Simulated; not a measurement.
# I(V) of Ta(100) / 5 layers CaO / Ta(100), part 2 of 2

Wanted: I(V), the biased transmission and the potential profile of Ta(100) / 5 layers CaO / Ta(100).

unnamed code; plane-wave DFT, PBE+D3(BJ), PAW files; relaxation of a short slab with its lowest layers held; PAW set soft_1 (the session's first sound run).

So far. Step 2 (Relaxation of a short slab): The largest force component on a free atom ends at 0.0037 eV/Å, under the tolerance of 0.03, after 8 steps.

### 3. The bias sweep

Bulk layers are now laid under and over the relaxed middle, so that the leads repeat exactly. The density is solved on a 6×6 mesh with one point along the slab's normal, since vacuum closes the cell; the transmission takes a finer 16×16 mesh, because tunnelling weighs small parts of the zone. The current is taken at 300 K, and the energy step of 0.036 eV resolves that Fermi function; the density is filled with the wider smearing of 0.1 eV, which the coarser mesh needs. The outer part of each lead acts as a reservoir.

This step: plane-wave DFT, PBE, PAW files; density and current solved under bias between two reservoirs (Landauer), middle relaxed in a short slab, bulk layers laid on; PAW set soft_1.

System of this step: Ta(100) / 5 layers CaO / Ta(100). The cell holds 39 atoms: 29 Ta, 5 O and 5 Ca. Cell: a = 3.303 Å, b = 3.303 Å, c = 72.412 Å, α = 90.0°, β = 90.0°, γ = 90.0°. It derives from CaO and Ta. Regions: left lead, 15 atoms (15 Ta); barrier, 10 atoms (5 O and 5 Ca); right lead, 14 atoms (14 Ta). Vacuum lies along c.

File input.yaml:

```yaml
crystal:
  lattice:
    - [3.30256, 0.0, 0.0]
    - [0.0, 3.30256, 0.0]
    - [0.0, 0.0, 72.4116080549]
  atoms:
    - { symbol: Ta, position: [0.0, 0.0, 0.0966695836] }
    - { symbol: Ta, position: [0.5, 0.5, 0.1194736622] }
    - { symbol: Ta, position: [0.0, 0.0, 0.1422777408] }
    - { symbol: Ta, position: [0.5, 0.5, 0.1650818194] }
    - { symbol: Ta, position: [0.0, 0.0, 0.1878858979] }
    - { symbol: Ta, position: [0.5, 0.5, 0.2106899765] }
    - { symbol: Ta, position: [0.0, 0.0, 0.2334940551] }
    - { symbol: Ta, position: [0.5, 0.5, 0.2562981337] }
    - { symbol: Ta, position: [0.0, 0.0, 0.2791022122] }
    - { symbol: Ta, position: [0.5, 0.5, 0.3019062908] }
    - { symbol: Ta, position: [0.0, 0.0, 0.3247103694] }
    - { symbol: Ta, position: [0.5, 0.5, 0.347514448] }
    - { symbol: Ta, position: [0.0, 0.0, 0.3703185266] }
    - { symbol: Ta, position: [0.5, 0.5, 0.3930846704] }
    - { symbol: Ta, position: [0.0, 0.0, 0.4139834776] }
    - { symbol: O, position: [0.0, 0.0, 0.4441935177] }
    - { symbol: Ca, position: [0.5, 0.5, 0.4446544694] }
    - { symbol: O, position: [0.5, 0.5, 0.4779769197] }
    - { symbol: Ca, position: [0.0, 0.0, 0.4780318915] }
    - { symbol: O, position: [0.0, 0.0, 0.511336875] }
    - { symbol: Ca, position: [0.5, 0.5, 0.5113415164] }
    - { symbol: O, position: [0.5, 0.5, 0.544688469] }
    - { symbol: Ca, position: [0.0, 0.0, 0.5446548818] }
    - { symbol: O, position: [0.0, 0.0, 0.5784821977] }
    - { symbol: Ca, position: [0.5, 0.5, 0.5780277413] }
    - { symbol: Ta, position: [0.0, 0.0, 0.6086340499] }
    - { symbol: Ta, position: [0.5, 0.5, 0.6296814734] }
    - { symbol: Ta, position: [0.0, 0.0, 0.652485552] }
    - { symbol: Ta, position: [0.5, 0.5, 0.6752896306] }
    - { symbol: Ta, position: [0.0, 0.0, 0.6980937092] }
    - { symbol: Ta, position: [0.5, 0.5, 0.7208977878] }
    - { symbol: Ta, position: [0.0, 0.0, 0.7437018663] }
    - { symbol: Ta, position: [0.5, 0.5, 0.7665059449] }
    - { symbol: Ta, position: [0.0, 0.0, 0.7893100235] }
    - { symbol: Ta, position: [0.5, 0.5, 0.8121141021] }
    - { symbol: Ta, position: [0.0, 0.0, 0.8349181806] }
    - { symbol: Ta, position: [0.5, 0.5, 0.8577222592] }
    - { symbol: Ta, position: [0.0, 0.0, 0.8805263378] }
    - { symbol: Ta, position: [0.5, 0.5, 0.9033304164] }
kpoints:
  mp_grid: { grid: [6, 6, 1] }
hamiltonian:
  xc: pbe
  pseudopotentials: { kind: paw, paw: { folder: soft_1 } }
scf:
  occupations: { method: fermi_dirac, width: 0.1 }
  max_iter: 80
output:
  current_voltage:
    leads: [[5, 7], [32, 34]]
    bias: [0.25, 0.5, 1.0]
    kmesh: [16, 16]
    de: 0.036
    electrode_ends: [14, 25]
  write_potential: true
  write_density: true
  volumetric_format: npy
  elf: true
```

Started as:

```bash
$ dft run input.yaml --threads 4 --pin off --max-ram 15360MiB --backend cpu --events-out ev --progress --plain --runs-dir out
```

Numbers of over 12 decimals in the logs are rounded to 6 here.

Log:

```text
[...]
Crystal: 39 atoms, lattice volume = 789.786 Å³
Basis set: ecut = 420 eV, 15595 PW (Γ)
Bands: 275, of which v1, the nominal top of the filled ones, is band 229 counted from 1 (228 counted from 0)
Symmetry: 8 space group operations
[...]
k-points: 10 of 36
[...]
SCF iter   1: F=—  HF=-300015.814123 eV  |F-HF|=—  |Δ(HF+E_count)|=         —  Δρ=7.45e-2  dr2=7.23e2  ethr=3.10e-3  ⟨swp⟩=14.1  Hψ=16313  notcnv=0  defer=25
[...]
SCF iter  16: F=-299996.679774 eV  HF=-299996.679774 eV  |F-HF|=4.09e-8  |Δ(HF+E_count)|=   9.00e-8  Δρ=1.83e-6  dr2=7.53e-8  ethr=2.19e-11  ⟨swp⟩=24.2  Hψ=14341  notcnv=0
SCF 1 converged in 16 iterations: F = -299996.679774 eV  dr2 = 7.53e-8
[...]
bias +0 V, iteration  1: dr2 4.55e-1 eV, mean Fermi level 13.6365 eV
bias +0 V, iteration  2: dr2 8.87e-3 eV, mean Fermi level 13.6341 eV
bias +0 V, iteration  3: dr2 1.05e-3 eV, mean Fermi level 13.6350 eV
bias +0 V, iteration  4: dr2 4.38e-4 eV, mean Fermi level 13.6350 eV
bias +0 V, iteration  5: dr2 2.47e-5 eV, mean Fermi level 13.6350 eV
bias +0 V, iteration  6: dr2 4.77e-6 eV, mean Fermi level 13.6350 eV
bias +0 V, iteration  7: dr2 3.69e-7 eV, mean Fermi level 13.6350 eV
bias +0 V, iteration  8: dr2 5.43e-8 eV, mean Fermi level 13.6351 eV
bias +0.25 V, iteration  1: dr2 4.54e2 eV, mean Fermi level 13.6390 eV
bias +0.25 V, iteration  2: dr2 1.39e2 eV, mean Fermi level 13.6330 eV
bias +0.25 V, iteration  3: dr2 1.44e-1 eV, mean Fermi level 13.6347 eV
bias +0.25 V, iteration  4: dr2 2.33e-3 eV, mean Fermi level 13.6336 eV
bias +0.25 V, iteration  5: dr2 1.93e-4 eV, mean Fermi level 13.6334 eV
bias +0.25 V, iteration  6: dr2 5.16e-5 eV, mean Fermi level 13.6333 eV
bias +0.25 V, iteration  7: dr2 4.51e-6 eV, mean Fermi level 13.6333 eV
bias +0.25 V, iteration  8: dr2 1.10e-6 eV, mean Fermi level 13.6333 eV
bias +0.25 V, iteration  9: dr2 6.18e-7 eV, mean Fermi level 13.6332 eV
bias +0.25 V, iteration 10: dr2 1.10e-7 eV, mean Fermi level 13.6332 eV
bias +0.25 V, iteration 11: dr2 1.25e-8 eV, mean Fermi level 13.6333 eV
bias +0.5 V, iteration  1: dr2 1.09e-2 eV, mean Fermi level 13.6315 eV
bias +0.5 V, iteration  2: dr2 1.74e-3 eV, mean Fermi level 13.6302 eV
bias +0.5 V, iteration  3: dr2 4.11e-4 eV, mean Fermi level 13.6297 eV
bias +0.5 V, iteration  4: dr2 2.62e-5 eV, mean Fermi level 13.6295 eV
bias +0.5 V, iteration  5: dr2 3.79e-6 eV, mean Fermi level 13.6294 eV
bias +0.5 V, iteration  6: dr2 1.69e-7 eV, mean Fermi level 13.6295 eV
bias +0.5 V, iteration  7: dr2 4.55e-8 eV, mean Fermi level 13.6295 eV
bias +1 V, iteration  1: dr2 1.02e-2 eV, mean Fermi level 13.6236 eV
bias +1 V, iteration  2: dr2 7.77e-4 eV, mean Fermi level 13.6216 eV
bias +1 V, iteration  3: dr2 3.99e-4 eV, mean Fermi level 13.6210 eV
bias +1 V, iteration  4: dr2 1.73e-5 eV, mean Fermi level 13.6205 eV
bias +1 V, iteration  5: dr2 7.19e-6 eV, mean Fermi level 13.6203 eV
bias +1 V, iteration  6: dr2 1.74e-6 eV, mean Fermi level 13.6203 eV
bias +1 V, iteration  7: dr2 4.59e-7 eV, mean Fermi level 13.6202 eV
bias +1 V, iteration  8: dr2 2.16e-7 eV, mean Fermi level 13.6202 eV
bias +1 V, iteration  9: dr2 8.32e-8 eV, mean Fermi level 13.6202 eV
transmission: 250 of 2430 steps passed
transmission: 486 of 2430 steps passed
[...]
transmission: 2430 of 2430 steps passed
[...]
SCF converged after 16 iterations
Free energy (F): -299996.679774 eV
[...]
Internal energy: -299995.368173 eV  (E = F + TS)
E sigma→0 (E₀):  -299996.023973 eV
Entropy (-TS):   -1.311601 eV (-33.631 meV/atom)
Fermi energy:    13.628787 eV
[...]
--- Band table (eV; the first three rows and the last of 10) ---
  k-point 0: bands = [... 225 lower, 14.3611, 14.3611, 14.3618, 14.3618, 14.3758, 14.3981, 14.3981, 14.4318, ... 42 higher]
  k-point 1: bands = [... 225 lower, 14.0243, 14.0369, 14.0656, 14.1988, 14.2132, 14.2626, 14.3597, 14.3734, ... 42 higher]
  k-point 2: bands = [... 225 lower, 13.7103, 13.7791, 13.8365, 13.8646, 13.8678, 13.8795, 13.8824, 13.9654, ... 42 higher]
  k-point 9: bands = [... 225 lower, 13.4978, 13.4978, 13.7911, 13.7911, 13.9255, 13.9255, 14.1654, 14.1654, ... 42 higher]
--- Current–voltage curve ---
  leads      : [5, 7] from 7.00 to 28.46 and [32, 34] from 45.60 to 65.41 Å, reservoirs outside 20.66 and 52.80
  electrodes : end at 29.98 and 44.07 Å
  density    : 422 bands, filled at a thermal energy of 1.000e-1 eV; current at 300 K
  bias (V)   current (A)   every other point   every other energy   edges, levels   drop (V)   electrons moved   misfit (meV)   iterations
        +0      0.0000e0            0.0000e0             0.0000e0        0.0000e0     +0.000            0.00e0           70.5   8
     +0.25     2.8468e-7           2.6469e-7            2.8473e-7      8.6124e-11     +0.249           2.10e-3           70.8   11
      +0.5     6.0167e-7           5.1364e-7            6.0185e-7       3.2255e-9     +0.498           4.30e-3           70.6   7
        +1     7.9121e-7           6.5958e-7            7.9102e-7       1.2835e-9     +0.997           8.61e-3           69.8   9
  At 0 V the conductance is 2.3094e-6 S, 2.1174e13 S/m².
```

Wall time 43 min (4 threads of Arm Neoverse V1, shared host); peak memory 7.7 GiB.

The column dr2 measures how far the density is from self-consistency, as an energy; F and HF (Harris–Foulkes) agree once it is small.

This run has no spin polarisation although its electron count is odd.

This step gave:

```yaml
free_energy: -299996.6798 eV
energy_at_zero_smearing: -299996.0240 eV
fermi_energy: 13.63 eV
conductance_at_0_v: 2.12e13 S/m²
conductance_at_0_v_per_cell: 0.02981 G₀
current_at_0p25_v: 2.85e-7 A
voltage_drop_at_0p25_v: 0.2485 V
current_at_0p5_v: 6.02e-7 A
voltage_drop_at_0p5_v: 0.4977 V
current_at_1_v: 7.91e-7 A
voltage_drop_at_1_v: 0.9967 V
cell_area: 10.91 Å²
i_v_at_the_lowest_positive_bias_per_cell: 0.01470 G₀
```

Cell area 10.907 Å². Current through one cell, I against bias:

```csv
bias (V),"current through one cell, I (μA)"
0.000,0
0.250,0.285
0.500,0.602
1.000,0.791
```

Curves for up to five of the biases; the window between the two Fermi levels is ±V/2. The transmission per spin, zone mean by energy, zero at the mean Fermi level; read off at these points:

```csv
energy (eV),0 V,0.25 V,0.5 V,1 V
-0.792,-,-,-,4.3e-4
-0.684,-,-,-,4.1e-4
-0.576,-,-,-,5.7e-4
-0.468,-,-,0.00125,0.00162
-0.324,-,0.00256,0.00234,0.00243
-0.216,0.00343,0.00365,0.00537,0.00446
-0.108,0.00615,0.00730,0.00696,0.00750
0.000,0.0371,0.0120,0.0126,0.0104
0.072,0.0456,0.0195,0.0183,0.0131
0.108,0.0273,0.0245,0.0214,0.0148
0.144,0.0613,0.0303,0.0249,0.0174
0.216,0.0933,0.0430,0.0323,0.0166
0.324,-,0.0637,0.0458,0.0153
0.468,-,-,0.0547,0.0166
0.576,-,-,-,0.0168
0.684,-,-,-,0.0151
0.792,-,-,-,0.0178
```

The open channels of the leads at 0 V, zone mean by energy, zero at the Fermi level:

```csv
energy (eV),channels left,channels right
-0.288,3.23,3.25
-0.252,3.07,3.07
-0.216,2.90,2.93
-0.180,2.90,2.87
-0.144,2.78,2.78
-0.108,2.81,2.73
-0.072,2.67,2.61
-0.036,2.57,2.57
0.000,2.62,2.59
0.036,2.59,2.59
0.072,2.46,2.46
0.108,2.37,2.34
0.144,2.26,2.23
0.180,2.07,2.07
0.216,2.01,2.01
0.252,2.00,2.00
0.288,1.96,1.93
```

Hartree potential energy less that at 0 V, planar mean against z:

```csv
z (Å),0.25 V (eV),0.5 V (eV),1 V (eV)
0.0,-0.00274,-0.00632,-0.0124
2.5,0.0641,0.127,0.253
5.0,0.121,0.240,0.477
7.5,0.123,0.244,0.485
10.0,0.123,0.244,0.485
12.5,0.123,0.244,0.485
15.0,0.123,0.244,0.485
17.5,0.122,0.243,0.483
20.0,0.122,0.243,0.483
22.5,0.122,0.243,0.484
25.0,0.123,0.243,0.483
27.5,0.122,0.243,0.484
30.0,0.125,0.249,0.495
32.5,0.109,0.227,0.460
35.0,0.0499,0.119,0.266
37.5,-0.0200,-0.0212,-0.0112
40.0,-0.0822,-0.157,-0.299
42.5,-0.121,-0.249,-0.505
45.0,-0.126,-0.254,-0.513
47.5,-0.125,-0.254,-0.513
50.0,-0.126,-0.255,-0.514
52.5,-0.126,-0.255,-0.514
55.0,-0.127,-0.255,-0.514
57.5,-0.126,-0.255,-0.513
60.0,-0.127,-0.255,-0.515
62.5,-0.127,-0.255,-0.515
65.0,-0.127,-0.255,-0.515
67.5,-0.125,-0.251,-0.502
70.0,-0.0672,-0.135,-0.269
```

Valence density in the ca plane at fractional y = 0.000, with atoms of Ta and O and Ca within 0.2 Å of it. It is the smooth field of the valence electrons, not physical close to the nuclei.

Ten even steps from '0' (0.0 e/Å³) to '9' (7.5 e/Å³), each cell a mean:
```
51002672001476200147410255520000355510000255
10000110000122000012100023210000133200000123
00000000000000000000000000000000000000000000
00000000000000000000000000000000000000000000
00000000000000000000000000000000000000000000
00000000000000000000000000000000000000000000
00000000000011000000000011100000011100000011
31001341000354100024200145410000255310000145
62002893001587300169610255520000355520000354
```
Columns run along c (16.0 Å, from fractional 0.48 to 0.70 of the cell), rows up along a (3.3 Å). Atoms in or near the plane, at fractional coordinates: O at (0.51, 0.00), Ca at (0.54, 0.00), O at (0.58, 0.00), Ta at (0.61, 0.00), Ta at (0.65, 0.00), Ta at (0.70, 0.00).

ELF in the ca plane at fractional y = 0.000, with atoms of Ta and O and Ca within 0.2 Å of it. It is the smooth field of the valence electrons, not physical close to the nuclei.

Values, 5 rows by 16 columns, each cell a mean:
```
0.36 0.33 0.58 0.46 0.37 0.53 0.51 0.57 0.74 0.32 0.81 0.40 0.71 0.72 0.37 0.82
0.40 0.46 0.28 0.32 0.50 0.35 0.24 0.28 0.41 0.08 0.23 0.08 0.37 0.39 0.07 0.24
0.49 0.48 0.39 0.43 0.45 0.50 0.35 0.12 0.07 0.04 0.04 0.03 0.08 0.08 0.03 0.04
0.37 0.43 0.36 0.32 0.50 0.37 0.30 0.40 0.59 0.13 0.45 0.15 0.54 0.56 0.15 0.46
0.37 0.31 0.52 0.47 0.31 0.52 0.51 0.58 0.69 0.38 0.82 0.45 0.69 0.69 0.43 0.82
```
Columns run along c (16.0 Å, from fractional 0.33 to 0.55 of the cell), rows up along a (3.3 Å). Atoms in or near the plane, at fractional coordinates: Ta at (0.37, 0.00), Ta at (0.41, 0.00), O at (0.44, 0.00), Ca at (0.48, 0.00), O at (0.51, 0.00), Ca at (0.54, 0.00).

Electrostatic potential energy in the ca plane at fractional y = 0.000, with atoms of Ta and O and Ca within 0.2 Å of it. With pseudopotentials it is smooth inside the atoms' cores, unlike the true potential.

Ten even steps from '0' (-50 eV) to '9' (15 eV), each cell a mean:
```
20037999620037998510037853479851016897336997
53368999853368999743468987799975457999779998
87789999987789999987789999999998889999999999
99999999999999999999999999999999999999999999
99999999999999999999999999999999999999999999
98899999998899999998899999999999899999999999
75579999875579999865679999999987678999999998
31148999741147999631258964589863137998547997
10027999620026998410037842379850005896225996
```
Columns run along c (16.0 Å, from fractional 0.32 to 0.54 of the cell; values clipped at the 3rd and 97th percentile), rows up along a (3.3 Å). Atoms in or near the plane, at fractional coordinates: Ta at (0.32, 0.00), Ta at (0.37, 0.00), Ta at (0.41, 0.00), O at (0.44, 0.00), Ca at (0.48, 0.00), O at (0.51, 0.00).

The biased cycles converged, and the potential of a lead differs from one period to the next by at most 71 meV, more than the few hundredths of an eV wanted.

By hand: at 1 V the transmission averages 0.0102 per spin between −V/2 and V/2, so I ≈ G0 T V = 7.748×10⁻⁵ S × 0.0102 × 1 V = 7.9e-7 A, against 7.9e-7 A from the program's sum.

### 4. Differences of the sweep

This step: plane-wave DFT, PBE, PAW files; density and current solved under bias between two reservoirs (Landauer), differences of the sweep; PAW set soft_1.

The dI/dV by differences by bias:

```csv
bias (V),dI/dV by differences (G0 a cell)
0.125,0.0147
0.375,0.0164
0.750,0.00489
```

### 5. What came out

| Quantity | Value |
| --- | --- |
| conductance at 0 V | 2.1e13 S/m² |
| current density at 0.25 V | 2.61e12 A/m² |
| current density at 0.5 V | 5.52e12 A/m² |
| current density at 1 V | 7.25e12 A/m² |
| voltage drop at 1 V | 0.997 V |

In words: The junction passes 7.3e12 A/m² at 1 V and has a conductance of 2.1e13 S/m² at 0 V. With 0.030 G0 per surface cell the junction is in the tunnelling regime. 99.7 % of the bias falls between the cuts in the two leads at 1 V, the rest at the reservoirs. I/V changes by a factor of 0.69 from 0.25 to 1 V: the curve is sublinear. The conductance at 0 V is 2.0 times I/V at 0.25 V: the 0 V transmission averaged over ±0.125 eV is 0.024; the step from there to 0.015 is the change of the transmission under bias. Inside the window of the last bias the transmission varies by a factor of 13, so the current hangs on where the levels lie against the Fermi energies. The leads' potential fails to repeat by up to 71 meV, more than the few hundredths of an eV wanted. On every other k-point the current differs by up to 17 % (at 1 V), so the mesh isn't converged. A semilocal functional makes the barrier's gap too small, which is expected to leave the current too high. Spin-orbit coupling is left out, which matters for Ta. The CaO is strained by -2.9 % in plane.

[Logs are printed without paths, hosts, clocks, repeated set-up lines and the standing remarks that a program may print on its own settings, such as how far it seeks lower states.]

[Hosts, paths, dates, database ids (printed as entryN), source tags and the programs' standing remarks are cut or masked in the printed files.]
